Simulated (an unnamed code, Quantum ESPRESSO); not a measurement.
# Work function of Cu(111), 5 layers, part 3 of 6

How much energy does it take to lift an electron out of Cu(111), 5 layers, and how far do the settings matter?

Quantum ESPRESSO 7.5; plane-wave DFT, PBE, GBRV ultrasoft pseudopotentials; cross-check by the unnamed code with PAW datasets.

So far. Step 5 (Planar and running averages): Where the running mean is not flat inside, average.x's window, rounded to the grid, doesn't match the period exactly. Step 6 (Density by pp.x): The density integrates to 95.000 electrons, as the 95 of the input ask.

## 7. Projections on atomic orbitals

Projections on atomic orbitals tell which layers and orbitals hold the states near the zero of energy.

The input, pdos.in:

```
&projwfc
  prefix = 'scf'
  outdir = './out'
  filpdos = 'pdos'
  Emin = -3.778
  Emax = 8.222
  DeltaE = 0.1
  ngauss = 0
  degauss = 0.01
/
```

Run with:

```bash
$ OMP_NUM_THREADS=1 mpirun -n 4 projwfc.x -in pdos.in > pdos.out
```

The log of the run:

```text
[banner, memory and clock lines left out]
Program PROJWFC v.7.5 starts

          URL

     ./out/scf.save/

     IMPORTANT: XC functional enforced from input :
     Exchange-correlation= PBE
                           (   1   4   3   4   0   0   0)
     Any further DFT definition will be discarded
     Please, verify this is what you really want

     negative rho (up, down):  8.157E-05 0.000E+00

     Gaussian broadening (read from input): ngauss,degauss=   0    0.010000

     Calling projwave ....
     one sub-group per band group will be used

     linear algebra parallelized on   4 procs

  Problem Sizes
  natomwfc =           65
  nx       =           33
  nbnd     =           58
  nkstot   =           19
  npwx     =         1048
  nkb      =           90

     Atomic states used for projection
     (read from pseudopotential files):

     state #   1: atom   1 (Cu ), wfc  1 (l=0 m= 1)
     state #   2: atom   1 (Cu ), wfc  2 (l=1 m= 1)
     state #   3: atom   1 (Cu ), wfc  2 (l=1 m= 2)
     state #   4: atom   1 (Cu ), wfc  2 (l=1 m= 3)
     state #   5: atom   1 (Cu ), wfc  3 (l=2 m= 1)
     state #   6: atom   1 (Cu ), wfc  3 (l=2 m= 2)
     state #   7: atom   1 (Cu ), wfc  3 (l=2 m= 3)
     state #   8: atom   1 (Cu ), wfc  3 (l=2 m= 4)
     state #   9: atom   1 (Cu ), wfc  3 (l=2 m= 5)
     state #  10: atom   1 (Cu ), wfc  4 (l=0 m= 1)
     state #  11: atom   1 (Cu ), wfc  5 (l=1 m= 1)
     state #  12: atom   1 (Cu ), wfc  5 (l=1 m= 2)
     state #  13: atom   1 (Cu ), wfc  5 (l=1 m= 3)
     state #  14: atom   2 (Cu ), wfc  1 (l=0 m= 1)
     state #  15: atom   2 (Cu ), wfc  2 (l=1 m= 1)
     state #  16: atom   2 (Cu ), wfc  2 (l=1 m= 2)
     state #  17: atom   2 (Cu ), wfc  2 (l=1 m= 3)
     state #  18: atom   2 (Cu ), wfc  3 (l=2 m= 1)
     state #  19: atom   2 (Cu ), wfc  3 (l=2 m= 2)
     state #  20: atom   2 (Cu ), wfc  3 (l=2 m= 3)
     state #  21: atom   2 (Cu ), wfc  3 (l=2 m= 4)
     state #  22: atom   2 (Cu ), wfc  3 (l=2 m= 5)
     state #  23: atom   2 (Cu ), wfc  4 (l=0 m= 1)
     state #  24: atom   2 (Cu ), wfc  5 (l=1 m= 1)
     state #  25: atom   2 (Cu ), wfc  5 (l=1 m= 2)
     state #  26: atom   2 (Cu ), wfc  5 (l=1 m= 3)
     state #  27: atom   3 (Cu ), wfc  1 (l=0 m= 1)
     state #  28: atom   3 (Cu ), wfc  2 (l=1 m= 1)
     state #  29: atom   3 (Cu ), wfc  2 (l=1 m= 2)
     state #  30: atom   3 (Cu ), wfc  2 (l=1 m= 3)
     state #  31: atom   3 (Cu ), wfc  3 (l=2 m= 1)
     state #  32: atom   3 (Cu ), wfc  3 (l=2 m= 2)
     state #  33: atom   3 (Cu ), wfc  3 (l=2 m= 3)
     state #  34: atom   3 (Cu ), wfc  3 (l=2 m= 4)
     state #  35: atom   3 (Cu ), wfc  3 (l=2 m= 5)
     state #  36: atom   3 (Cu ), wfc  4 (l=0 m= 1)
     state #  37: atom   3 (Cu ), wfc  5 (l=1 m= 1)
     state #  38: atom   3 (Cu ), wfc  5 (l=1 m= 2)
     state #  39: atom   3 (Cu ), wfc  5 (l=1 m= 3)
     state #  40: atom   4 (Cu ), wfc  1 (l=0 m= 1)
     state #  41: atom   4 (Cu ), wfc  2 (l=1 m= 1)
     state #  42: atom   4 (Cu ), wfc  2 (l=1 m= 2)
     state #  43: atom   4 (Cu ), wfc  2 (l=1 m= 3)
     state #  44: atom   4 (Cu ), wfc  3 (l=2 m= 1)
     state #  45: atom   4 (Cu ), wfc  3 (l=2 m= 2)
     state #  46: atom   4 (Cu ), wfc  3 (l=2 m= 3)
     state #  47: atom   4 (Cu ), wfc  3 (l=2 m= 4)
     state #  48: atom   4 (Cu ), wfc  3 (l=2 m= 5)
     state #  49: atom   4 (Cu ), wfc  4 (l=0 m= 1)
     state #  50: atom   4 (Cu ), wfc  5 (l=1 m= 1)
     state #  51: atom   4 (Cu ), wfc  5 (l=1 m= 2)
     state #  52: atom   4 (Cu ), wfc  5 (l=1 m= 3)
     state #  53: atom   5 (Cu ), wfc  1 (l=0 m= 1)
     state #  54: atom   5 (Cu ), wfc  2 (l=1 m= 1)
     state #  55: atom   5 (Cu ), wfc  2 (l=1 m= 2)
     state #  56: atom   5 (Cu ), wfc  2 (l=1 m= 3)
     state #  57: atom   5 (Cu ), wfc  3 (l=2 m= 1)
     state #  58: atom   5 (Cu ), wfc  3 (l=2 m= 2)
     state #  59: atom   5 (Cu ), wfc  3 (l=2 m= 3)
     state #  60: atom   5 (Cu ), wfc  3 (l=2 m= 4)
     state #  61: atom   5 (Cu ), wfc  3 (l=2 m= 5)
     state #  62: atom   5 (Cu ), wfc  4 (l=0 m= 1)
     state #  63: atom   5 (Cu ), wfc  5 (l=1 m= 1)
     state #  64: atom   5 (Cu ), wfc  5 (l=1 m= 2)
     state #  65: atom   5 (Cu ), wfc  5 (l=1 m= 3)

[... projections of each state ...]
Lowdin Charges:

     Atom #   1: total charge =  18.8876, s =  2.5253,
     Atom #   1: total charge =  18.8876, p =  6.9554, pz=  2.2386, px=  2.3584, py=  2.3584,
     Atom #   1: total charge =  18.8876, d =  9.4070, dz2=  1.8902, dxz=  1.8969, dyz=  1.8969, dx2-y2=  1.8614, dxy=  1.8614,
     Atom #   2: total charge =  18.9345, s =  2.4541,
     Atom #   2: total charge =  18.9345, p =  7.1068, pz=  2.3746, px=  2.3661, py=  2.3661,
     Atom #   2: total charge =  18.9345, d =  9.3736, dz2=  1.8491, dxz=  1.8927, dyz=  1.8927, dx2-y2=  1.8695, dxy=  1.8695,
     Atom #   3: total charge =  18.9275, s =  2.4545,
     Atom #   3: total charge =  18.9275, p =  7.1102, pz=  2.3579, px=  2.3762, py=  2.3762,
     Atom #   3: total charge =  18.9275, d =  9.3628, dz2=  1.8534, dxz=  1.8795, dyz=  1.8795, dx2-y2=  1.8751, dxy=  1.8751,
     Atom #   4: total charge =  18.9345, s =  2.4541,
     Atom #   4: total charge =  18.9345, p =  7.1068, pz=  2.3746, px=  2.3661, py=  2.3661,
     Atom #   4: total charge =  18.9345, d =  9.3736, dz2=  1.8491, dxz=  1.8927, dyz=  1.8927, dx2-y2=  1.8695, dxy=  1.8695,
     Atom #   5: total charge =  18.8876, s =  2.5253,
     Atom #   5: total charge =  18.8876, p =  6.9554, pz=  2.2386, px=  2.3584, py=  2.3584,
     Atom #   5: total charge =  18.8876, d =  9.4070, dz2=  1.8902, dxz=  1.8969, dyz=  1.8969, dx2-y2=  1.8614, dxy=  1.8614,
     Spilling Parameter:   0.0045
```

Read from the output:

| Item | Value |
| --- | --- |
| spilling of the projection | 0.0045 |

Projected DOS an atom over height of the atomic layer and energy from the Fermi level. Columns are the atomic layers from the bottom up.

Values in states/eV, 22 rows by 5 columns, each cell a mean:
```
0.42 0.34 0.38 0.34 0.42
0.48 0.26 0.34 0.26 0.48
0.24 0.18 0.13 0.18 0.24
0.46 0.38 0.39 0.38 0.46
0.42 0.28 0.39 0.28 0.42
0.35 0.25 0.27 0.25 0.35
1.64 1.33 1.48 1.33 1.64
4.94 4.04 3.70 4.04 4.94
4.13 2.85 3.56 2.85 4.13
4.56 3.20 2.98 3.20 4.56
2.97 3.49 3.61 3.49 2.97
1.90 2.45 2.48 2.45 1.90
1.35 2.32 1.93 2.32 1.35
0.93 1.85 1.69 1.85 0.93
0.51 1.10 1.08 1.10 0.51
0.28 0.45 0.42 0.45 0.28
0.24 0.33 0.30 0.33 0.24
0.13 0.17 0.16 0.17 0.13
0.14 0.24 0.26 0.24 0.14
0.08 0.11 0.08 0.11 0.08
0.08 0.15 0.14 0.15 0.08
0.06 0.10 0.09 0.10 0.06
```
Columns: height of the atomic layer (Å) from 8 to 16.3; rows upwards: energy from the Fermi level (eV) from -8.00 to 1.50.

The atomic orbitals miss 0.4 % of the occupied states; for empty states the projections can miss much more.

## 8. Self-consistent run: open boundaries by the effective screening medium

Open boundaries by another road: assume_isolated = 'esm' with bc1, the slab centred on z = 0.

The input, esm.in:

```
&control
  prefix = 'esm'
  outdir = './out'
  pseudo_dir = './pseudo'
  calculation = 'scf'
  tprnfor = .true.
/
&system
  ibrav = 0
  nat = 5
  ntyp = 1
  ecutwfc = 40
  ecutrho = 200
  occupations = 'smearing'
  smearing = 'mv'
  degauss = 0.02
  assume_isolated = 'esm'
  esm_bc = 'bc1'
/
&electrons
  conv_thr = 1e-07
  mixing_beta = 0.4
  electron_maxstep = 120
  mixing_mode = 'local-TF'
/
ATOMIC_SPECIES
  Cu  63.5460  cu_pbe_v1.2.uspp.F.UPF
CELL_PARAMETERS angstrom
  2.55265548008344 0.00000000000000 0.00000000000000
  1.27632774004172 2.21066449286182 0.00000000000000
  0.00000000000000 0.00000000000000 24.33693788709819
ATOMIC_POSITIONS crystal
  Cu  0.666666493462 0.666667013077 -0.171281566995
  Cu  0.000000000000 0.000000000000 -0.085640780875
  Cu  0.333333275598 0.333333448803 -0.000000005244
  Cu  0.666666493462 0.666667013077 0.085640780875
  Cu  0.000000000000 0.000000000000 0.171281566995
K_POINTS automatic
  12 12 1 0 0 0
```

Run with:

```bash
$ OMP_NUM_THREADS=1 mpirun -n 4 pw.x -nk 4 -in esm.in > esm.out
```

The log of the run:

```text
[banner, memory and clock lines left out]
Program PWSCF v.7.5 starts
[citation notice left out]

[...]
Message from routine setup:
[...]
bravais-lattice index     =            0
     lattice parameter (alat)  =       4.8238  a.u.
     unit-cell volume          =     926.7820 (a.u.)^3
     number of atoms/cell      =            5
     number of atomic types    =            1
     number of electrons       =        95.00
     number of Kohn-Sham states=           58
     kinetic-energy cutoff     =      40.0000  Ry
     charge density cutoff     =     200.0000  Ry
     scf convergence threshold =      1.0E-07
     mixing beta               =       0.4000
     number of iterations used =            8  local-TF  mixing
     Exchange-correlation= SLA  PW   PBE  PBE
                           (   1   4   3   4   0   0   0)

     Effective Screening Medium Method
     Boundary Conditions: Vacuum-Slab-Vacuum
     total charge in unit cell        =   0.0000
     grid points for fit at edges     =        4

[...]
PseudoPot. # 1 for Cu read from file:
     ./pseudo/cu_pbe_v1.2.uspp.F.UPF
     Pseudo is Ultrasoft + core correction, Zval = 19.0
     Generated by new atomic code, or converted to UPF format
     Using radial grid of  867 points,  6 beta functions with:
                l(1) =   0
                l(2) =   0
                l(3) =   1
                l(4) =   1
                l(5) =   2
                l(6) =   2
     Q(r) pseudized with  8 coefficients,  rinner =    1.150   1.150   1.150
                                                       1.150   1.150

     atomic species   valence    mass     pseudopotential
     Cu               19.00    63.54600     Cu( 1.00)

     12 Sym. Ops., with inversion, found ( 6 have fractional translation)

[...]
number of k points=    19  Marzari-Vanderbilt smearing, width (Ry)=  0.0200
[...]
Dense  grid:    44175 G-vectors     FFT dimensions: (  24,  24, 216)

     Smooth grid:    31685 G-vectors     FFT dimensions: (  24,  24, 192)

     Initial potential from superposition of free atoms

     starting charge      90.0000, renormalised to      95.0000

     negative rho (up, down):  1.698E-04 0.000E+00
     Starting wfcs are   65 randomized atomic wfcs

     Self-consistent Calculation

     iteration #  1     ecut=    40.00 Ry     beta= 0.40
     Davidson diagonalization with overlap
     c_bands:  4 eigenvalues not converged
     c_bands:  3 eigenvalues not converged
     c_bands:  5 eigenvalues not converged
     c_bands:  3 eigenvalues not converged
     ethr =  1.00E-02,  avg # of iterations = 10.8

     negative rho (up, down):  3.281E-02 0.000E+00

     total energy              =   -2015.11564508 Ry
     estimated scf accuracy    <      34.21840068 Ry

     iteration #  2     ecut=    40.00 Ry     beta= 0.40
[...]
negative rho (up, down):  2.534E-02 0.000E+00

[...]
total energy              =   -2018.11179979 Ry
     estimated scf accuracy    <       0.99276938 Ry

     iteration #  3     ecut=    40.00 Ry     beta= 0.40
[...]
negative rho (up, down):  1.925E-02 0.000E+00

[...]
total energy              =   -2018.74825437 Ry
     estimated scf accuracy    <       0.29997664 Ry

     iteration #  4     ecut=    40.00 Ry     beta= 0.40
[...]
c_bands:  3 eigenvalues not converged
     c_bands:  5 eigenvalues not converged
[...]
negative rho (up, down):  1.124E-02 0.000E+00

[...]
total energy              =   -2018.79618491 Ry
     estimated scf accuracy    <       0.04229640 Ry

     iteration #  5     ecut=    40.00 Ry     beta= 0.40
[...]
c_bands:  3 eigenvalues not converged
[...]
negative rho (up, down):  8.698E-03 0.000E+00

[...]
total energy              =   -2018.82456491 Ry
     estimated scf accuracy    <       0.03591890 Ry

     iteration #  6     ecut=    40.00 Ry     beta= 0.40
[...]
c_bands:  2 eigenvalues not converged
[...]
negative rho (up, down):  5.220E-03 0.000E+00

[...]
total energy              =   -2018.83223665 Ry
     estimated scf accuracy    <       0.00103645 Ry

[...]
iteration # 16     ecut=    40.00 Ry     beta= 0.40
[...]
negative rho (up, down):  8.961E-05 0.000E+00

[...]
total energy              =   -2018.84081256 Ry
     estimated scf accuracy    <       0.00001519 Ry

     iteration # 17     ecut=    40.00 Ry     beta= 0.40
[...]
negative rho (up, down):  8.449E-05 0.000E+00

[...]
total energy              =   -2018.84084233 Ry
     estimated scf accuracy    <       0.00000248 Ry

     iteration # 18     ecut=    40.00 Ry     beta= 0.40
[...]
negative rho (up, down):  8.689E-05 0.000E+00

[...]
total energy              =   -2018.84082880 Ry
     estimated scf accuracy    <       0.00000031 Ry

     iteration # 19     ecut=    40.00 Ry     beta= 0.40
[...]
negative rho (up, down):  8.156E-05 0.000E+00

[...]
End of self-consistent calculation

          k = 0.0000 0.0000 0.0000 (  3921 PWs)   bands (ev):

  -117.3124-117.3118-117.2714-117.0285-117.0285 -74.7327 -74.6995 -74.6619
   -74.6619 -74.6613 -74.6613 -74.6544 -74.6018 -74.6018 -74.3968 -74.3968
   -74.3968 -74.3968 -74.3810 -74.3809 -13.8881 -13.0166 -11.6720 -10.4119
    -9.8995  -7.8784  -7.8588  -7.7552  -7.7552  -7.6900  -7.6659  -7.6659
    -7.6624  -7.6624  -7.4214  -7.4214  -7.3982  -7.3982  -7.3302  -6.9105
    -6.9105  -6.8569  -6.8569  -6.6421  -6.6421  -6.4136  -6.4136  -6.3232
    -6.3232  -5.7710  -5.0944  -0.6439  -0.2244   0.1830   1.5115   1.7435
     3.9325   4.2226

          k = 0.0000 0.0962 0.0000 (  3935 PWs)   bands (ev):

  -117.3117-117.3111-117.2708-117.0279-117.0279 -74.7310 -74.6991 -74.6683
   -74.6675 -74.6634 -74.6628 -74.6534 -74.6071 -74.6031 -74.4024 -74.4024
   -74.3983 -74.3982 -74.3804 -74.3804 -13.6645 -12.7996 -11.4675 -10.2270
    -9.7484  -7.9816  -7.9421  -7.8145  -7.7296  -7.6998  -7.6820  -7.6713
    -7.6069  -7.5879  -7.4959  -7.4387  -7.4084  -7.3621  -7.3239  -6.9784
    -6.9649  -6.8380  -6.8269  -6.7024  -6.6421  -6.6334  -6.4144  -6.3385
    -6.3198  -5.3129  -4.5167  -0.4633  -0.0135   0.3630   1.7027   1.9433
     4.1421   4.4104

[...]
the Fermi energy is    -4.7756 ev

!    total energy              =   -2018.84085177 Ry
     estimated scf accuracy    <       0.00000002 Ry
     smearing contrib. (-TS)   =      -0.00011484 Ry
     internal energy E=F+TS    =   -2018.84073693 Ry

     The total energy is F=E-TS. E is the sum of the following terms:
     one-electron contribution =   35008.64459037 Ry
     hartree contribution      =  -17519.26678794 Ry
     xc contribution           =    -193.97379633 Ry
     ewald contribution        =  -19314.24474302 Ry

     convergence has been achieved in  19 iterations

     negative rho (up, down):  8.156E-05 0.000E+00

     Forces acting on atoms (cartesian axes, Ry/au):

     atom    1 type  1   force =     0.00000000    0.00000000   -0.00000342
     atom    2 type  1   force =     0.00000000   -0.00000000   -0.00031017
     atom    3 type  1   force =     0.00000000    0.00000000    0.00000000
     atom    4 type  1   force =     0.00000000   -0.00000000    0.00031017
     atom    5 type  1   force =     0.00000000    0.00000000    0.00000342

     Total force =     0.000439     Total SCF correction =     0.000988
     SCF correction compared to forces is large: reduce conv_thr to get better values

[...]
```

Read from the output:

* Fermi energy: -4.776 eV
* vacuum line at the lower end of the cell, over the Fermi level: 4.776 eV
* vacuum line at the upper end of the cell, over the Fermi level: 4.776 eV

Electrostatic potential energy of an electron; zero at the Fermi level. Table of potential energy, planar mean by z:

| z (Å) | potential energy, planar mean (eV) |
| --- | --- |
| -12.0 | 4.78 |
| -11.5 | 4.78 |
| -11.0 | 4.78 |
| -10.5 | 4.78 |
| -10.0 | 4.78 |
| -9.5 | 4.78 |
| -9.0 | 4.78 |
| -8.5 | 4.77 |
| -8.0 | 4.77 |
| -7.5 | 4.77 |
| -7.0 | 4.75 |
| -6.5 | 4.67 |
| -6.0 | 4.40 |
| -5.5 | 3.40 |
| -5.0 | -0.313 |
| -4.5 | -15.7 |
| -4.0 | -21.4 |
| -3.5 | -3.45 |
| -3.0 | -0.470 |
| -2.5 | -12.3 |
| -2.0 | -23.5 |
| -1.5 | -5.95 |
| -1.0 | -0.0373 |
| -0.5 | -8.65 |
| 0.0 | -24.2 |
| 0.5 | -8.65 |
| 1.0 | -0.0372 |
| 1.5 | -5.95 |
| 2.0 | -23.5 |
| 2.5 | -12.3 |
| 3.0 | -0.470 |
| 3.5 | -3.45 |
| 4.0 | -21.4 |
| 4.5 | -15.7 |
| 5.0 | -0.313 |
| 5.5 | 3.40 |
| 6.0 | 4.40 |
| 6.5 | 4.67 |
| 7.0 | 4.75 |
| 7.5 | 4.77 |
| 8.0 | 4.77 |
| 8.5 | 4.77 |
| 9.0 | 4.78 |
| 9.5 | 4.78 |
| 10.0 | 4.78 |
| 10.5 | 4.78 |
| 11.0 | 4.78 |
| 11.5 | 4.78 |
| 12.0 | 4.78 |

The vacuum levels are read from the outermost 0.7 Å of the cell on either side.

The run needed 19 iterations to bring the estimated error under 1e-07 Ry; the largest force on any atom, held or free, is 0.01 eV/Å.

The upper level is 4.776 eV against 4.776 eV from the periodic run.

(Part 3 of 6 ends here.)

[Logs are printed without paths, hosts, clocks, repeated set-up lines and the standing remarks that a program may print on its own settings, such as how far it seeks lower states.]

[Hosts, paths, dates, database ids (printed as entryN), source tags and the programs' standing remarks are cut or masked in the printed files.]

[Maps of the electrostatic potential energy from the unnamed code leave out the sawtooth potential of an applied field or a dipole correction, so their vacuum need not be flat; planar profiles and work functions include it.]
